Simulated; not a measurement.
# Collinear magnetic orders of 1 ML Fe on Ag(111), hcp site, 2 substrate layers

Aim: find out whether 1 ML Fe on Ag(111), hcp site, 2 substrate layers carries moments, and which collinear order costs least.

Calculated with an electronic-structure code; PBE; plane-wave spin-polarised DFT, collinear, PAW, self-consistent single point; PAW set soft_1.

## Step 1: Starting point

The cell holds 3 atoms: 2 Ag and 1 Fe. Its edges and angles: a = 2.889 Å, b = 2.889 Å, c = 18.488 Å, α = 90.0°, β = 90.0°, γ = 120.0°. pseudomorphic film on the measured substrate lattice, hard-sphere layer spacings, unrelaxed, 14 A of vacuum. Vacuum lies along c.

## Step 2: Order 1, typed as ferro +

A self-consistent run from these starting moments shows which magnetic state they lead to.

All moments start parallel, the simplest order.

Input file input.yaml:

```yaml
crystal:
  lattice:
    - [2.888885, 0.0, 0.0]
    - [-1.444442, 2.501848, 0.0]
    - [0.0, 0.0, 18.487643]
  atoms:
    - { symbol: Ag, position: [0.0, 0.0, 0.378631] }
    - { symbol: Ag, position: [0.666667, 0.333333, 0.506217] }
    - { symbol: Fe, position: [0.0, 0.0, 0.621369], spin: 2.8 }
magnetization:
  spin_polarized: true
kpoints:
  mp_grid: { grid: [14, 14, 1] }
hamiltonian:
  xc: pbe
  pseudopotentials: { kind: paw, paw: { folder: soft_1 } }
scf:
  occupations: { method: fermi_dirac, width: 0.1 }
  lower_state_search: "off"
checkpoint:
  write: ground.run
  compress: false
  write_wavefunctions: false
  write_every: 100000
```

Command:

```console
$ dft run input.yaml --threads 4 --pin off --max-ram 8192MiB --backend cpu --events-out ev --progress --plain --runs-dir out
```

Numbers of over 12 decimals in the logs are rounded to 6 here.

The log of the run:

```text
Warning: the atoms were moved onto the symmetric positions of the space group found under crystal.symmetry.tolerance 1.0e-5 (fractional; no operation is sought that the atoms, as they stand in a round, miss by more than twice it, and no atom is moved by as much as it), and the run uses the moved positions. Before a round's move an operation carried an atom to 1.93e-6 Å from where it should land, the largest such dist [...]
Engine: dft, aarch64-unknown-linux-gnu
Pseudopotentials: kind: paw
Pseudopotential: Ag, paw, valence charge 19, recommended cutoff 420 eV (normal), soft_1/Ag.paw
Pseudopotential: Fe, paw, valence charge 16, recommended cutoff 420 eV (normal), soft_1/Fe.paw
Functional definition: PBE
  parameter kappa = 0.804
  parameter beta = 0.066725
  exchange = pbe_x(kappa = kappa, mu = beta*pi^2/3)
  correlation = pbe_c(beta = beta)
Crystal: 3 atoms, lattice volume = 133.620 Å³
Basis set: ecut = 420 eV, 2593 PW (Γ)
Bands: 35, of which v1, the nominal top of the filled ones, is band 27 counted from 1 (26 counted from 0)
Symmetry: 6 space group operations
Space group: P3m1 (ITA 156), of the structure as read, at distance tolerance 5.1e-5 Å
Magnetic group: BNS 156.49 (UNI 1279), of the structure as read, at distance tolerance 5.1e-5 Å
k-points: 24 of 196 (time reversal used)
Non-local potential: Ag, projectors of the file, l = 0: 3, l = 1: 2, l = 2: 2, l = 3: 1
Non-local potential: Fe, projectors of the file, l = 0: 3, l = 1: 2, l = 2: 3, l = 3: 1
PAW form: soft (Blöchl's): semilocal exchange-correlation on the pseudo side does not see the compensation charge
PAW one-centre angular grid: Ag, 590 points (default); XC on 64 Gauss nodes
PAW one-centre angular grid: Fe, 590 points (default); XC on 64 Gauss nodes
Initial density: superposition of atomic densities (neutral atoms: chi_scale 0, normalization atom)
Starting moments: Σ|m| = 2.8 μB on 1 of 3 sites
Initial wavefunctions: pseudopotential atomic-orbital guess
Functional: x = pbe(κ = 0.804, μ = 0.219515), c = pbe(β = 0.066725)
SCF iter   1: F=—  HF=-19662.324360 eV  |F-HF|=—  |Δ(HF+E_count)|=         —  Δρ=9.66e-2 (↑3.91e-2 ↓9.66e-2)  dr2=7.04e1  dr2_m=1.35e0  M=1.757 μB ∫|m|=1.848 μB  β_m=0.30  ethr=3.10e-3  ⟨swp⟩=8.2  Hψ=7680  notcnv=0
preconditioner: auto → LDOS  [metal: Δε(μ)=0.008 eV  Ē_g=7.751 eV  σ=0.100 eV  W_gap=0.02  n_scr=12 (ndim 8)  ℏωp=17.6 eV  f_vac=0.568  D(μ)=5.42/eV (n_scr^D=44)]
spin=Collinear: LDOS preconditioning applied to the charge; magnetization (m = ρ↑ − ρ↓) channel mixes plain (no charge-response kernel on spin).
SCF iter   2: F=—  HF=-19661.444085 eV  |F-HF|=—  |Δ(HF+E_count)|=   8.80e-1  Δρ=6.48e-2 (↑3.92e-2 ↓6.48e-2)  dr2=4.82e1  dr2_m=2.55e-1  M=1.921 μB ∫|m|=2.041 μB  β_m=0.30  ethr=3.10e-3  ⟨swp⟩=2.0  Hψ=2354  notcnv=0  defer=62
SCF iter   3: F=—  HF=-19660.246211 eV  |F-HF|=—  |Δ(HF+E_count)|=    1.20e0  Δρ=2.95e-2 (↑2.95e-2 ↓1.46e-2)  dr2=1.22e1  dr2_m=1.29e-1  M=2.416 μB ∫|m|=2.554 μB  β_m=1.00  ethr=3.10e-3  ⟨swp⟩=3.2  Hψ=3230  notcnv=0  defer=61
SCF iter   4: F=—  HF=-19659.832654 eV  |F-HF|=—  |Δ(HF+E_count)|=   4.14e-1  Δρ=2.54e-2 (↑2.54e-2 ↓2.21e-2)  dr2=1.26e0  dr2_m=4.72e-1  M=2.938 μB ∫|m|=3.057 μB  β_m=1.00  ethr=3.10e-3  ⟨swp⟩=2.7  Hψ=3299  notcnv=0  defer=53
SCF iter   5: F=—  HF=-19659.561079 eV  |F-HF|=—  |Δ(HF+E_count)|=   2.72e-1  Δρ=4.45e-3 (↑4.45e-3 ↓4.37e-3)  dr2=1.89e-1  dr2_m=9.99e-3  M=2.987 μB ∫|m|=3.148 μB  β_m=1.00  ethr=2.33e-3  ⟨swp⟩=2.1  Hψ=3095  notcnv=0  defer=46
SCF iter   6: F=—  HF=-19659.616163 eV  |F-HF|=—  |Δ(HF+E_count)|=   5.51e-2  Δρ=2.68e-3 (↑2.16e-3 ↓2.68e-3)  dr2=3.19e-2  dr2_m=4.46e-3  M=3.042 μB ∫|m|=3.203 μB  β_m=0.30  ethr=3.50e-4  ⟨swp⟩=2.2  Hψ=2192  notcnv=0  defer=46
Mixer restart at iter 6: flushing history
spin-set hold released at iteration 6 (site moments contracting): the magnetisation degrees of freedom join the quasi-Newton model from the next iteration; the mixer history was flushed
SCF iter   7: F=—  HF=-19659.671338 eV  |F-HF|=—  |Δ(HF+E_count)|=   5.52e-2  Δρ=3.63e-3 (↑2.14e-3 ↓3.63e-3)  dr2=3.05e-2  dr2_m=8.69e-3  M=3.083 μB ∫|m|=3.242 μB  β_m=0.62  ethr=5.90e-5  ⟨swp⟩=1.4  Hψ=1766  notcnv=0  defer=46
SCF iter   8: F=—  HF=-19659.734208 eV  |F-HF|=—  |Δ(HF+E_count)|=   6.29e-2  Δρ=2.69e-3 (↑9.41e-4 ↓2.69e-3)  dr2=3.51e-2  dr2_m=3.45e-3  M=3.179 μB ∫|m|=3.339 μB  β_m=0.81  ethr=5.66e-5  ⟨swp⟩=2.2  Hψ=3246  notcnv=0  defer=46
SCF iter   9: F=—  HF=-19659.735345 eV  |F-HF|=—  |Δ(HF+E_count)|=   1.14e-3  Δρ=1.70e-3 (↑1.22e-3 ↓1.70e-3)  dr2=1.31e-2  dr2_m=1.06e-4  M=3.171 μB ∫|m|=3.338 μB  β_m=0.62  ethr=5.66e-5  ⟨swp⟩=2.6  Hψ=2762  notcnv=0  defer=44
SCF iter  10: F=—  HF=-19659.733097 eV  |F-HF|=—  |Δ(HF+E_count)|=   2.25e-3  Δρ=4.23e-4 (↑4.23e-4 ↓3.83e-4)  dr2=3.26e-4  dr2_m=1.68e-4  M=3.154 μB ∫|m|=3.324 μB  β_m=0.74  ethr=2.43e-5  ⟨swp⟩=2.1  Hψ=2597  notcnv=0  defer=42
SCF iter  11: F=—  HF=-19659.733236 eV  |F-HF|=—  |Δ(HF+E_count)|=   1.39e-4  Δρ=1.99e-4 (↑1.99e-4 ↓1.37e-4)  dr2=7.00e-5  dr2_m=2.15e-5  M=3.151 μB ∫|m|=3.322 μB  β_m=0.77  ethr=6.03e-7  ⟨swp⟩=2.0  Hψ=2657  notcnv=0  defer=42
SCF iter  12: F=—  HF=-19659.733236 eV  |F-HF|=—  |Δ(HF+E_count)|=   2.50e-8  Δρ=8.22e-5 (↑5.13e-5 ↓8.22e-5)  dr2=3.57e-5  dr2_m=1.61e-6  M=3.148 μB ∫|m|=3.320 μB  β_m=0.69  ethr=1.30e-7  ⟨swp⟩=2.0  Hψ=2408  notcnv=0  defer=42
SCF iter  13: F=—  HF=-19659.733232 eV  |F-HF|=—  |Δ(HF+E_count)|=   3.88e-6  Δρ=3.85e-5 (↑1.36e-5 ↓3.85e-5)  dr2=4.06e-6  dr2_m=5.21e-7  M=3.149 μB ∫|m|=3.321 μB  β_m=0.80  ethr=6.62e-8  ⟨swp⟩=2.0  Hψ=2361  notcnv=0  defer=42
SCF iter  14: F=—  HF=-19659.733233 eV  |F-HF|=—  |Δ(HF+E_count)|=   8.75e-7  Δρ=1.52e-5 (↑1.44e-5 ↓1.52e-5)  dr2=9.94e-7  dr2_m=3.72e-8  M=3.148 μB ∫|m|=3.321 μB  β_m=0.68  ethr=7.52e-9  ⟨swp⟩=2.0  Hψ=2430  notcnv=0  defer=42
SCF iter  15: F=—  HF=-19659.733233 eV  |F-HF|=—  |Δ(HF+E_count)|=   6.11e-8  Δρ=7.29e-6 (↑3.16e-6 ↓7.29e-6)  dr2=1.90e-7  dr2_m=9.60e-9  M=3.149 μB ∫|m|=3.321 μB  β_m=0.62  ethr=1.84e-9  ⟨swp⟩=2.0  Hψ=2410  notcnv=0  defer=42
SCF iter  16: F=-19659.733233 eV  HF=-19659.733233 eV  |F-HF|=1.71e-9  |Δ(HF+E_count)|=  6.84e-10  Δρ=1.63e-6 (↑9.56e-7 ↓1.63e-6)  dr2=9.48e-9  dr2_m=1.18e-9  M=3.149 μB ∫|m|=3.321 μB  ethr=1.85e-10  ⟨swp⟩=2.8  Hψ=3219  notcnv=0
SCF 1 converged in 16 iterations: F = -19659.733233 eV  dr2 = 9.48e-9
  greatest PAW one-centre occupation: 1.002 electrons in one spin orbital (limit 2), on the Fe atom at site 2 (counted from 0), in its partial waves of l = 1
SCF converged after 16 iterations
Magnetization: 3.1486 μB (28.5743 up, 25.4257 down)
Absolute magnetization: 3.3222 μB (∫|ρ↑−ρ↓|, with the PAW one-centre terms)
Spin contamination: 0.1329 ħ² per cell (⟨S²⟩ above its minimum at these occupations)
Per-site moments (μB) at R_I (Å): [(0.0085275, 1.191665), (0.030913, 1.115586), (3.096798, 1.115586)]
Free energy (F): -19659.733233 eV
Harris-Foulkes:  -19659.733233 eV  (|F-HF|=1.71e-9)
Internal energy: -19659.636223 eV  (E = F + TS)
E sigma→0 (E₀):  -19659.684728 eV
Entropy (-TS):   -0.097010 eV (-32.337 meV/atom)
Fermi energy:    3.223736 eV
--- Per-component energies (eV) ---
  E_band       = -1463.814059
  E_kinetic    = 1258.888554
  E_local      = -54965.781598  (includes V_loc(G=0)·N_el)
  E_nonlocal   = 358.515629
  E_hartree    = 26877.122914
  E_xc         = -424.605252
  E_vxc        = -539.060019  (∫ρ·V_xc dr)
  E_paw        = -9295.918870  (= ΣΔE_a)
  E_vpaw       = -1330.619022  (= ΣTr[D̂ρ^β])
  E_aug_tail   = -0.000268  (compensation charges beyond the density's cutoff)
  E_ewald      = 16532.142667
  E_smearing   = -0.097010  (= −TS)
  E_closure    = -0.000000  (closes the sum)
  Σ components = -19659.733233   (vs F -19659.733233, Δ=0.00e0)
```

Elapsed: 8 s, on 4 threads of Arm Neoverse V1, shared host; peak memory 0.46 GiB.

The column dr2 measures how far the density is from self-consistency, as an energy; F and HF (Harris–Foulkes) agree once it is small.

Site moment by atom:

```tsv
atom	site moment (μB)
Ag1	0.01
Ag2	0.03
Fe3	3.10
```

The run ends ferromagnetic, with moments up to 3.10 μB.

## Step 3: Order 2, typed as antiferro q=(0,1/2,0) +−

Wavevectors q are in fractions of the reciprocal vectors of the first cell as typed.

Opposed moments come next; the k mesh has the same density, so that energies compare.

The cell is doubled to 6 atoms to hold this order.

input.yaml, the sections that differ from step 2:

```yaml
crystal:
  lattice:
    - [2.888885, 0.0, 0.0]
    - [-2.888884, 5.003696, 0.0]
    - [0.0, 0.0, 18.487643]
  atoms:
    - { symbol: Ag, position: [0.0, 0.0, 0.378631] }
    - { symbol: Ag, position: [0.0, 0.5, 0.378631] }
    - { symbol: Ag, position: [0.666667, 0.1666665, 0.506217] }
    - { symbol: Ag, position: [0.666667, 0.6666665, 0.506217] }
    - { symbol: Fe, position: [0.0, 0.0, 0.621369], spin: 2.8 }
    - { symbol: Fe, position: [0.0, 0.5, 0.621369], spin: -2.8 }
kpoints:
  mp_grid: { grid: [14, 7, 1] }
# magnetization, hamiltonian, scf, checkpoint: as in step 2
```

The log of the run:

```text
[...]
Crystal: 6 atoms, lattice volume = 267.241 Å³
Basis set: ecut = 420 eV, 5225 PW (Γ)
Bands: 69, of which v1, the nominal top of the filled ones, is band 54 counted from 1 (53 counted from 0)
Symmetry: 2 space group operations
[...]
k-points: 32 of 98 (time reversal used)
[...]
Starting moments: Σ|m| = 5.6 μB on 2 of 6 sites
Starting magnetic order: antiferromagnet; a translation exchanges its spin sublattices: spin-degenerate at every k-point
[...]
SCF iter   1: F=—  HF=-39324.429096 eV  |F-HF|=—  |Δ(HF+E_count)|=         —  Δρ=7.90e-2 (↑7.90e-2 ↓7.90e-2)  dr2=1.58e2  dr2_m=3.36e0  M=0.000 μB ∫|m|=3.397 μB  β_m=0.30  ethr=3.10e-3  ⟨swp⟩=6.7  Hψ=9184  notcnv=0  defer=61
[...]
SCF iter  21: F=-39319.228805 eV  HF=-39319.228805 eV  |F-HF|=5.31e-8  |Δ(HF+E_count)|=   9.28e-8  Δρ=4.53e-6 (↑4.53e-6 ↓4.53e-6)  dr2=8.51e-8  dr2_m=1.72e-8  M=0.000 μB ∫|m|=6.568 μB  ethr=9.26e-11  ⟨swp⟩=1.7  Hψ=6128  notcnv=0
SCF 1 converged in 21 iterations: F = -39319.228805 eV  dr2 = 8.51e-8
[...]
SCF converged after 21 iterations
Magnetization: 0.0000 μB (54.0000 up, 54.0000 down)
Absolute magnetization: 6.5754 μB (∫|ρ↑−ρ↓|, with the PAW one-centre terms)
[...]
Per-site moments (μB) at R_I (Å): [(-0.00556094, 1.191665), (0.00556094, 1.191665), (0.00871548, 1.115586), (-0.00871548, 1.115586), (3.034082, 1.115586), (-3.034082, 1.115586)]
Free energy (F): -39319.228805 eV
[...]
Internal energy: -39319.015460 eV  (E = F + TS)
E sigma→0 (E₀):  -39319.122132 eV
Entropy (-TS):   -0.213346 eV (-35.558 meV/atom)
Fermi energy:    3.247689 eV
[...]
```

Wall time 24 s (4 threads); peak memory 1.1 GiB; 93 s of CPU time.

Site moment by atom:

```tsv
atom	site moment (μB)
Ag1	-0.01
Ag2	0.01
Ag3	0.01
Ag4	-0.01
Fe5	3.03
Fe6	-3.03
```

The run ends antiferromagnetic, with moments up to 3.03 μB, 39.6 meV an atom above the first run in free energy.

## Step 4: Ranking

Lowest of the starts tried; no proof of the ground state. Ranking, by row:

```tsv
typed order	final state	order kept	energy over the lowest (meV an atom)	energy (meV a magnetic atom)	largest moment (μB)	net moment (μB a cell)	atoms
ferro +	ferromagnetic	yes	0	0	3.097	3.149	3
antiferro q=(0,1/2,0) +-	antiferromagnetic	yes	39.61	118.8	3.034	0	6
```

## Step 5: What came out

| Quantity | Value |
| --- | --- |
| lowest state found | ferromagnetic (typed ferro +) |
| largest site moment in that state | 3.10 μB |
| net moment a cell in that state | 3.15 μB |
| next state | antiferromagnetic, 119 meV a magnetic atom higher |

Of the runs that finished, the ferromagnetic state from the start «ferro +» lies lowest, with moments up to 3.10 μB, 119 meV a magnetic atom below the next, an antiferromagnetic state. The moments on Fe change by no more than 3 % between the orders, so they keep their size.

What this leaves open: Only free energies at a smearing of 0.1 eV are compared; with states at the Fermi level the differences shift at zero width. Only 2 distinct end states were reached, which is no proof of the ground state: further patterns and wavevectors are not in the ranking. The program's own search for lower states was off in the run that this rests on.

[Logs and program files are shortened in this print: banners, set-up blocks, solver, clock and traceback lines can be left out without a mark of their own.]

[Logs are printed without paths, hosts, clocks, repeated set-up lines and the standing remarks that a program may print on its own settings, such as how far it seeks lower states.]

[Hosts, paths, dates, database ids (printed as entryN), source tags and the programs' standing remarks are cut or masked in the printed files.]

[Where a cell is said to come from a database of computed structures, the database is the Materials Project.]
